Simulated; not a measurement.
# InGa5As6 (zincblende [001] superlattice): band gap by G0W0 on PBEsol, part 2 of 3

Wanted: the gap of InGa5As6 (zincblende [001] superlattice) with a many-body correction, and the time that it takes.

PBEsol, then G0W0 on it, plane waves, PAW. Known limits of the many-body steps: finite bands, screening cutoff and k mesh; no spin-orbit coupling in G0W0; d shells not analysed; large ε∞ on the G0W0 mesh.

So far. Step 2 (Relaxation): The program's warnings for this run: band table not solved further.

### Step 3. The PBEsol band structure

Level of this step: DFT, PBEsol, plane waves, PAW; PAW set soft_1.

Levels along a band path and on the mesh show where this functional puts the band edges.

File input.yaml:

```yaml
crystal:
  lattice:
    - [4.0514542799, 0.0, 0.0]
    - [0.0, 4.0522658251, 0.0]
    - [0.0, 0.0, 17.1996840665]
  atoms:
    - { symbol: In, position: [0.0, 0.0, 0.0502204666] }
    - { symbol: As, position: [0.5, 0.0, 0.1447624294] }
    - { symbol: Ga, position: [0.5, 0.5, 0.2252626828] }
    - { symbol: As, position: [0.0, 0.5, 0.3065850392] }
    - { symbol: Ga, position: [0.0, 0.0, 0.3877817356] }
    - { symbol: As, position: [0.5, 0.0, 0.4690004033] }
    - { symbol: Ga, position: [0.5, 0.5, 0.5501807665] }
    - { symbol: As, position: [0.0, 0.5, 0.6313782432] }
    - { symbol: Ga, position: [0.0, 0.0, 0.7126023475] }
    - { symbol: As, position: [0.5, 0.0, 0.7938317561] }
    - { symbol: Ga, position: [0.5, 0.5, 0.8751659697] }
    - { symbol: As, position: [0.0, 0.5, 0.9556988446] }
kpoints:
  mp_grid: { grid: [6, 6, 2] }
  band_path:
    path:
      - [[0.0, 0.0, 0.0], [0.5, 0.0, 0.0], [0.5, 0.5, 0.0], [0.0, 0.5, 0.0], [0.0, 0.0, 0.0], [0.0, 0.0, 0.5], [0.5, 0.0, 0.5], [0.5, 0.5, 0.5], [0.0, 0.5, 0.5], [0.0, 0.0, 0.5]]
      - [[0.5, 0.0, 0.0], [0.5, 0.0, 0.5]]
      - [[0.0, 0.5, 0.0], [0.0, 0.5, 0.5]]
      - [[0.5, 0.5, 0.0], [0.5, 0.5, 0.5]]
    npoints: 10
hamiltonian:
  xc: pbesol
  pseudopotentials: { kind: paw, paw: { folder: soft_1 }, xc_functional: pbe }
scf:
  occupations: { method: fermi_dirac, width: 0.02 }
  n_extra_bands: 8
output:
  eigenvalues: true
  forces: true
  stress: true
  write_density: true
  write_potential: true
  elf: true
  volumetric_format: npy
```

Command:

```bash
$ dft run input.yaml --threads 3 --pin off --max-ram 92160MiB --backend cuda --events-out ev --progress --plain --runs-dir out --devices 1 --max-vram 13GiB
```

Numbers of over 12 decimals in the logs are rounded to 6 here.

The log of the run:

```text
[...]
GPUs: using 1 of 1 available (devices: 1).
[...]
GPU FFT provider: cuFFT
GPU libraries: cuBLAS 13.8.2, cuFFT 12.4.0, cuSOLVER 12.3.4
Crystal: 12 atoms, lattice volume = 282.377 Å³
Basis set: ecut = 420 eV, 5545 PW (Γ), exchange–correlation on 60×60×240 points (8 copies of the dense FFT grid, shifted against one another)
Bands: 92, of which v1, the nominal top of the filled ones, is band 84 counted from 1 (83 counted from 0)
Symmetry: 4 space group operations
[...]
k-points: 32 of 72
[...]
GPU buffer pool allocated for 108000 grid points (all kernels)
[...]
SCF iter   1: F=—  HF=-53123.756513 eV  |F-HF|=—  |Δ(HF+E_count)|=         —  Δρ=4.03e-2  dr2=2.99e0  ethr=3.10e-3  ⟨swp⟩=5.9  Hψ=10498  notcnv=0
[...]
SCF iter  10: F=-53123.068722 eV  HF=-53123.068722 eV  |F-HF|=4.87e-8  |Δ(HF+E_count)|=   3.32e-7  Δρ=3.75e-6  dr2=3.68e-8  ethr=5.95e-11  ⟨swp⟩=13.8  Hψ=26936  notcnv=0
SCF 1 converged in 10 iterations: F = -53123.068722 eV  dr2 = 3.68e-8
[...]
NSCF: frozen V_eff on 124 k-points
SCF converged after 10 iterations
Free energy (F): -53123.068722 eV
[...]
Internal energy: -53123.068630 eV  (E = F + TS)
E sigma→0 (E₀):  -53123.068676 eV
Entropy (-TS):   -0.000092 eV (-0.008 meV/atom)
Fermi energy:    7.824672 eV
[...]
--- Forces (eV/Å), atoms counted from 1 ---
  atom   1  In     0.00000000     0.00000000    -0.00023955
  atom   2  As     0.00000000     0.00000000    -0.00061750
  atom   3  Ga    -0.00000000    -0.00000000    -0.00648892
  atom   4  As     0.00000000     0.00000000     0.00106862
  atom   5  Ga     0.00000000    -0.00000000    -0.00069029
  atom   6  As     0.00000000    -0.00000000     0.00116290
  atom   7  Ga    -0.00000000     0.00000000     0.00021579
  atom   8  As     0.00000000    -0.00000000     0.00125764
  atom   9  Ga     0.00000000    -0.00000000     0.00022561
  atom  10  As    -0.00000000     0.00000000     0.00023684
  atom  11  Ga    -0.00000000     0.00000000     0.00477623
  atom  12  As     0.00000000    -0.00000000    -0.00090783
  max |Σ_I F_I| component: 4.54e-7 eV/Å
--- Stress (GPa, compression-positive) ---
       -0.004795       0.000000       0.000000
        0.000000      -0.026822       0.000000
        0.000000       0.000000      -0.011603
  P = ⅓ Tr σ = -0.0144 GPa (-0.144 kbar)
--- Band table (eV; the first three rows and the last of 32) ---
  k-point 0: bands = [... 80 lower, 6.8444, 7.6534, 7.7254, 7.7267, 7.9088, 8.9758, 9.0586, 9.2446, ... 4 higher]
  k-point 1: bands = [... 80 lower, 7.2954, 7.2968, 7.5006, 7.5022, 8.9504, 8.9532, 9.1667, 9.2061, ... 4 higher]
  k-point 2: bands = [... 80 lower, 6.8558, 6.8910, 7.0698, 7.6229, 9.2401, 9.3761, 9.6019, 9.6639, ... 4 higher]
  k-point 31: bands = [... 80 lower, 4.8951, 4.9287, 4.9287, 4.9555, 9.5467, 9.5471, 9.6201, 9.6202, ... 4 higher]
```

Elapsed: 23 s, on 1 × NVIDIA H100 80GB HBM3 (shared by 6 runs) with 3 threads of AMD EPYC 7R13 (Zen 3), shared host; peak memory 1.3 GiB.

The column dr2 measures how far the density is from self-consistency, as an energy; F and HF (Harris–Foulkes) agree once it is small.

This step gave:

* pressure: -0.01441 GPa
* filled bands: 84
* gap: 0.1821 eV
* valence top at: Γ
* conduction bottom at: Γ
* least direct gap: 0.1821 eV

Over mesh and path the gap is 0.182 eV, direct, at k = Γ.

The electronic bands at the labelled points (eV, zero at the top of the highest nominally filled band):

```tsv
point	band 81	band 82	band 83	band 84	band 85	band 86	band 87	band 88
Γ	-0.88	-0.07	0.00	0.00	0.18	1.25	1.33	1.52
halfway	-0.88	-0.81	-0.79	-0.24	1.31	1.42	1.78	2.01
X	-1.30	-1.30	-1.28	-0.62	1.36	1.39	1.44	1.61
halfway	-1.97	-1.94	-1.92	-1.86	2.14	2.20	2.37	2.40
S	-2.69	-2.64	-2.63	-2.56	1.35	1.35	1.56	1.69
halfway	-1.97	-1.93	-1.92	-1.86	2.14	2.20	2.37	2.41
Y	-1.30	-1.29	-1.27	-0.62	1.36	1.39	1.44	1.61
halfway	-0.88	-0.81	-0.79	-0.24	1.31	1.42	1.79	2.01
Γ	-0.88	-0.07	0.00	0.00	0.18	1.25	1.33	1.52
halfway	-0.65	-0.65	-0.08	-0.08	0.77	1.24	1.30	1.60
Z	-0.43	-0.43	-0.23	-0.22	1.22	1.23	1.44	1.48
halfway	-0.92	-0.83	-0.59	-0.32	1.41	1.51	1.81	1.95
U	-1.27	-1.14	-1.13	-0.62	0.76	0.89	2.11	2.21
halfway	-2.17	-2.00	-1.91	-1.90	1.99	2.03	2.20	2.22
R	-2.83	-2.80	-2.80	-2.77	1.82	1.82	1.89	1.89
halfway	-2.17	-2.00	-1.91	-1.90	1.99	2.03	2.20	2.22
T	-1.27	-1.14	-1.13	-0.62	0.76	0.89	2.12	2.21
halfway	-0.92	-0.83	-0.59	-0.32	1.42	1.52	1.82	1.96
Z	-0.43	-0.43	-0.23	-0.22	1.22	1.23	1.44	1.48
jump to X	-1.30	-1.30	-1.28	-0.62	1.36	1.39	1.44	1.61
halfway	-1.30	-1.30	-1.27	-0.62	0.95	1.08	1.81	1.98
U	-1.27	-1.14	-1.13	-0.62	0.76	0.89	2.11	2.21
jump to Y	-1.30	-1.29	-1.27	-0.62	1.36	1.39	1.44	1.61
halfway	-1.30	-1.29	-1.27	-0.62	0.96	1.08	1.81	1.98
T	-1.27	-1.14	-1.13	-0.62	0.76	0.89	2.12	2.21
jump to S	-2.69	-2.64	-2.63	-2.56	1.35	1.35	1.56	1.69
```

Valence density in the ca plane at fractional y = 0.000, with atoms of In and As and Ga within 0.2 Å of it. It is the smooth field of the valence electrons, not physical close to the nuclei.

Ten steps, logarithmic in the rise over the least value, from '0' (0 e/Å³) to '9' (34 e/Å³), each cell a mean:
```
36653100000000127851000000000268621000000001
13431110000000012321100000000123211100000000
01111221100000000112221000000001122210000000
00012465210000000113652100000000125631000000
00012798310000000025994100000000148962100000
00012687310000000014883100000000137851000000
00111243100000000112331100000000123321000000
12221111000000001111110000000011111110000000
25542100000000024531100000000135421000000000
36763100000000138962000000000279831000000001
```
Columns run along c (17.2 Å), rows up along a (4.1 Å). Atoms in or near the plane, at fractional coordinates: In at (0.05, 0.00), As at (0.14, 0.50), Ga at (0.39, 0.00), As at (0.47, 0.50), Ga at (0.71, 0.00), As at (0.79, 0.50).

ELF in the ca plane at fractional y = 0.000, with atoms of In and As and Ga within 0.2 Å of it. It is the smooth field of the valence electrons, not physical close to the nuclei.

Ten even steps from '0' (0.00) to '9' (0.76), each cell a mean:
```
20012332100002320013431000023310134310000122
33223676420001332246874200012332358753100012
23348988751000123589987520001234799876300002
12479745773100013798457751000136985467620000
01488312785100003785116862000026861148730000
02488423774100013786226862000026873258730000
22369877762000123699777731000135898777510001
33335898631001233469986410002333589864200012
31113454200002331124652100013321246531000022
20002221000012320013320000023300023210000122
```
Columns run along c (17.2 Å), rows up along a (4.1 Å). Atoms in or near the plane, at fractional coordinates: In at (0.05, 0.00), As at (0.14, 0.50), Ga at (0.39, 0.00), As at (0.47, 0.50), Ga at (0.71, 0.00), As at (0.79, 0.50).

### Step 4. One-shot GW

G0W0 replaces the xc potential by a self-energy built once from the orbitals of the start. Levels are corrected in the window of bands that the input names, at points of the mesh.

This step: G0W0 on PBEsol, plane waves, PAW; PAW set soft_1.

input.yaml, the sections that differ from step 3:

```yaml
kpoints:
  mp_grid: { grid: [4, 4, 2] }
scf:
  occupations: { method: fixed }
gw:
  n_empty_bands: 1177
  ecut_chi: 150.0
  qp_bands: [v4, c4]
  qp_kpoints: band_edges
  screening: { model: contour_deformation }
# crystal, hamiltonian: as in step 3
# output: removed
```

The log of the run:

```text
GPUs: using 1 of 1 available (devices: 1).
[...]
GPU FFT provider: cuFFT
GPU libraries: cuBLAS 13.8.2, cuFFT 12.4.0, cuSOLVER 12.3.4
Crystal: 12 atoms, lattice volume = 282.377 Å³
Basis set: ecut = 420 eV, 5545 PW (Γ)
Bands: 101, of which v1, the nominal top of the filled ones, is band 84 counted from 1 (83 counted from 0)
Symmetry: 4 space group operations
[...]
k-points: 18 of 32
[...]
GPU buffer pool allocated for 108000 grid points (all kernels)
[...]
SCF iter   1: F=—  HF=-53123.489520 eV  |F-HF|=—  |Δ(HF+E_count)|=         —  Δρ=4.09e-2  dr2=3.09e0  ethr=3.10e-3  ⟨swp⟩=4.9  Hψ=5676  notcnv=0  defer=255
[...]
SCF iter  11: F=-53122.783749 eV  HF=-53122.783749 eV  |F-HF|=5.46e-9  |Δ(HF+E_count)|=   3.11e-8  Δρ=1.94e-6  dr2=1.82e-8  ethr=4.71e-11  ⟨swp⟩=3.1  Hψ=4557  notcnv=0
SCF 1 converged in 11 iterations: F = -53122.783749 eV  dr2 = 1.82e-8
[...]
the band table was solved once the SCF had ended and its energy, with any forces and stress, was formed, with the checks that follow a solve (6786 applications of the Hamiltonian). They found nothing against the state; the energy, forces and stress were not computed again (output.eigenvalues in the input reference)
[...]
G₀W₀ screening: q 1/18
[... further progress lines ...]
SCF converged after 11 iterations
Free energy (F): -53122.783749 eV
[...]
Internal energy: -53122.783749 eV  (E = F + TS)
E sigma→0 (E₀):  -53122.783749 eV
Fermi energy:    7.741349 eV
[...]
--- Band table (eV; the first three rows and the last of 18) ---
  k-point 0: bands = [... 80 lower, 6.8561, 7.6616, 7.7400, 7.7413, 7.9173, 8.9788, 9.0626, 9.2490, ... 13 higher]
  k-point 1: bands = [... 80 lower, 7.3084, 7.3098, 7.5144, 7.5161, 8.9542, 8.9580, 9.1744, 9.2130, ... 13 higher]
  k-point 2: bands = [... 80 lower, 6.8604, 6.9257, 6.9432, 7.4993, 9.0426, 9.1497, 9.5157, 9.7438, ... 13 higher]
  k-point 17: bands = [... 80 lower, 4.9051, 4.9338, 4.9339, 4.9668, 9.5513, 9.5517, 9.6246, 9.6246, ... 13 higher]
--- G₀W₀: contour deformation, 9 samples at zero and on the imaginary axis and 1 off it, 32 q-points, 1177 empty bands' worth ---
  eigenvalues of the whole cell's RPA ε∞ on this k-mesh (on a slab, of 1 + 4πα/V) = 293.2462, 807.3692, 823.9168; static W/v taken at q = 0 is 0.000236
  gw.qp_kpoints: band_edges: 12 of 18 stored k-points solved, in 1 pass; an edge of the gap read off the rows below is read off those points alone
    valence top: of the k-points left out ik 8 came nearest to being solved in a further pass, in band 84 (counted from 1, as in the quasiparticle table): it holds the edge there only if its correction is more favourable than any solved in that band by at least 1.089 eV; those differ by 0.049 eV
    conduction bottom: of the k-points left out ik 8 came nearest to being solved in a further pass, in band 85 (counted from 1, as in the quasiparticle table): it holds the edge there only if its correction is more favourable than any solved in that band by at least 1.458 eV; those differ by 0.289 eV
    ik  band        ε_KS         Σx   Σc(E_QP)       V_xc       Z   E_QP_lin       E_QP  E_QP is
     0    81      6.8561   -16.0485     1.3442   -14.2254  0.7436     6.3678     6.3771  root
     0    82      7.6616   -16.1214     0.4991   -15.2059  0.7581     7.2400     7.2452  root
     0    83      7.7400   -16.7753     1.0248   -15.2877  0.7536     7.2696     7.2773  root
     0    84      7.7413   -16.7766     1.0249   -15.2889  0.7536     7.2709     7.2786  root
     0    85      7.9173   -12.1548    -3.4789   -15.8997  0.7697     8.1850     8.1832  root
     0    86      8.9788    -6.9619    -3.8581   -10.8237  0.7700     8.9825     8.9825  root
     0    87      9.0626    -7.6190    -3.8790   -11.5415  0.7664     9.1062     9.1061  root
     0    88      9.2490    -7.4722    -3.8897   -11.3953  0.7676     9.2824     9.2825  root
     1    81      7.3084   -16.4918     1.1434   -14.8762  0.7506     6.8277     6.8362  root
     1    82      7.3098   -16.4930     1.1435   -14.8772  0.7506     6.8290     6.8375  root
     1    83      7.5144   -16.4057     1.0907   -14.8547  0.7506     7.0462     7.0542  root
     1    84      7.5161   -16.4075     1.0908   -14.8564  0.7507     7.0479     7.0559  root
     1    85      8.9542    -7.4360    -3.8023   -11.2504  0.7686     8.9664     8.9664  root
     1    86      8.9580    -8.0743    -3.7762   -11.8966  0.7675     9.0042     9.0042  root
     1    87      9.1744   -10.9768    -3.5731   -14.6598  0.7591     9.2846     9.2842  root
     1    88      9.2130   -11.5593    -3.3708   -14.9873  0.7573     9.2703     9.2701  root
     2    81      6.8604   -15.8704     0.9495   -14.4765  0.7512     6.4089     6.4160  root
     2    82      6.9257   -16.2672     1.3452   -14.4365  0.7455     6.4307     6.4402  root
     2    83      6.9432   -15.7880     0.9138   -14.4354  0.7518     6.4975     6.5044  root
     2    84      7.4993   -16.6113     1.1475   -14.9935  0.7506     7.0207     7.0291  root
     2    85      9.0426    -9.9311    -3.7216   -13.7948  0.7648     9.1855     9.1848  root
     2    86      9.1497    -9.9235    -3.7762   -13.8430  0.7649     9.2937     9.2930  root
     2    87      9.5157    -7.7755    -4.0112   -11.8510  0.7639     9.5802     9.5800  root
     2    88      9.7438    -9.6725    -4.0784   -13.9069  0.7544     9.9012     9.9000  root
     3    81      6.8147   -15.7829     0.9864   -14.3490  0.7501     6.3601     6.3673  root
     3    82      6.9074   -15.7703     0.9597   -14.3653  0.7508     6.4550     6.4623  root
     3    83      7.1527   -16.5489     1.2389   -14.8269  0.7491     6.6606     6.6696  root
     3    84      7.4179   -16.4601     1.1825   -14.8084  0.7496     6.9399     6.9487  root
     3    85      9.1507    -9.9510    -3.7852   -13.8835  0.7637     9.2987     9.2979  root
     3    86      9.2483    -9.9550    -3.8379   -13.9607  0.7638     9.4177     9.4160  root
     3    87      9.5464    -7.5900    -4.0284   -11.6754  0.7633     9.6033     9.6033  root
     3    88      9.6874    -8.7505    -3.9990   -12.8399  0.7591     9.7781     9.7778  root
     4    81      6.4417   -16.2594     1.5258   -14.2299  0.7417     5.9273     5.9380  root
     4    82      6.4435   -16.2707     1.5255   -14.2400  0.7422     5.9276     5.9384  root
     4    83      6.4665   -16.2756     1.5166   -14.2574  0.7417     5.9541     5.9649  root
     4    84      7.1210   -16.1982     1.3602   -14.3578  0.7440     6.6318     6.6408  root
     4    85      9.0931    -9.8997    -3.7661   -13.7925  0.7618     9.2205     9.2199  root
     4    86      9.1241    -9.9848    -3.7924   -13.9122  0.7617     9.2598     9.2590  root
     4    87      9.1710    -9.9518    -3.8200   -13.9127  0.7617     9.3125     9.3119  root
     4    88      9.3435    -9.9548    -3.8608   -13.9344  0.7619     9.4628     9.4623  root
[...]
16    85      9.0772    -6.8567    -3.7259   -10.5597  0.7760     9.0543     9.0543  root
    16    86      9.0774    -6.8565    -3.7260   -10.5596  0.7759     9.0545     9.0545  root
    16    87      9.2888    -8.3015    -3.7894   -12.1317  0.7695     9.3297     9.3295  root
    16    88      9.4239    -8.0654    -3.8082   -11.9225  0.7691     9.4729     9.4727  root
    17    81      4.9051   -15.3801     1.9625   -12.9066  0.7210     4.3815     4.3940  root
    17    82      4.9339   -15.1261     1.9014   -12.7265  0.7216     4.4233     4.4357  root
    17    83      4.9339   -15.1261     1.9014   -12.7265  0.7216     4.4233     4.4357  root
    17    84      4.9668   -15.3003     1.9949   -12.8059  0.7175     4.4571     4.4673  root
    17    85      9.5513    -7.0586    -3.8333   -10.8764  0.7702     9.5359     9.5359  root
    17    86      9.5517    -7.0582    -3.8334   -10.8762  0.7702     9.5364     9.5363  root
    17    87      9.6246    -7.0940    -3.8700   -10.9550  0.7694     9.6156     9.6156  root
    17    88      9.6246    -7.0940    -3.8700   -10.9550  0.7694     9.6156     9.6156  root
```

Run time: 2.5 min. Hardware: 1 × NVIDIA H100 80GB HBM3 (shared by 6 runs) with 3 threads; peak memory 7.9 GiB.

Numbers from this step:

| Item | Value |
| --- | --- |
| bands summed | 1261 |
| RPA ε∞ on this mesh (eigenvalues) | 293.2, 807.4, 823.9 |
| plane waves in the screening matrix | 1147 |
| q-points in the mesh | 32 |
| G0W0 gap over the corrected points | 0.9046 eV |
| k of the valence top | 0, 0, 0 |
| k of the conduction bottom | 0, 0, 0 |
| starting gap on the mesh | 0.1759 eV |
| Z at the valence top | 0.7536 |
| Z at the conduction bottom | 0.7697 |
| least direct G0W0 gap over the corrected points | 0.9046 eV |

Over 12 of 18 irreducible mesh points the G0W0 gap is 0.905 eV, direct, at k = Γ. The PBEsol gap of this run on the mesh is 0.176 eV. The two states that bound the G0W0 gap lie that far apart at the start, so the correction of the gap is 0.905 − 0.176 = +0.729 eV. The start of this run differs from the step before in mesh (6×6×2 and 4×4×2) and occupations.

Labels follow the order of the start: v1 is the top filled band, c1 the lowest empty one; levels that stay degenerate share a row, the window can cut a multiplet, doubted levels are not marked in this list, bands outside the window were not corrected, and the list may be a part of the corrected levels. Levels before and after the correction, in eV, zero at the valence-band top of each column:

```tsv
	conduction bottom	valence top
Kohn-Sham	0.18	0.00
G0W0	0.90	0.00
```

```tsv
	level	occupation	energy (eV)
Kohn-Sham	Γ v4	2	-0.885
Kohn-Sham	Γ v3	2	-0.080
Kohn-Sham	Γ v2-v1	2	-0.001
Kohn-Sham	Γ c1	0	0.176
Kohn-Sham	Γ c2	0	1.237
Kohn-Sham	Γ c3	0	1.321
Kohn-Sham	Γ c4	0	1.508
G0W0	Γ v4	2	-0.901
G0W0	Γ v3	2	-0.033
G0W0	Γ v2-v1	2	-0.001
G0W0	Γ c1	0	0.905
G0W0	Γ c2	0	1.704
G0W0	Γ c3	0	1.827
G0W0	Γ c4	0	2.004
```

The parts of the quasiparticle energy for the two states that bound the G0W0 gap, in eV on the run's own scale (QP = start + Σx + Σc − Vxc, with Σc at the quasiparticle energy):

```tsv
edge	k	band	start	Σx	Σc	Vxc	Z	QP
valence top	Γ	84	7.741	−16.777	1.025	−15.289	0.754	7.279
conduction bottom	Γ	85	7.917	−12.155	−3.479	−15.900	0.770	8.183
```

(Continued in part 3 of 3.)

[Paths, hosts, dates, memory and timing lines, banners, echoed tables and standing remarks are left out of the program output.]

[Logs are printed without paths, hosts, clocks, repeated set-up lines and the standing remarks that a program may print on its own settings, such as how far it seeks lower states.]

[Runs of the session that timed out or met a known fault of the program may be left out.]

[Cells called generated may have been cut or substituted from an entry of the Crystallography Open Database or the Materials Project.]

[Hosts, paths, dates, database ids (printed as entryN), source tags and the programs' standing remarks are cut or masked in the printed files.]

[Where an RPA ε∞ is given, it is that of the G0W0 mesh and is not shown converged in it. Names of k-points follow the symmetry that the program found, which can be lower than the space group named. Band edges on a path are those of the sampled points; other points can move an edge, and change direct to indirect where valleys lie close.]

[Hybrid gaps are those of their k-mesh and are not shown converged in it.]
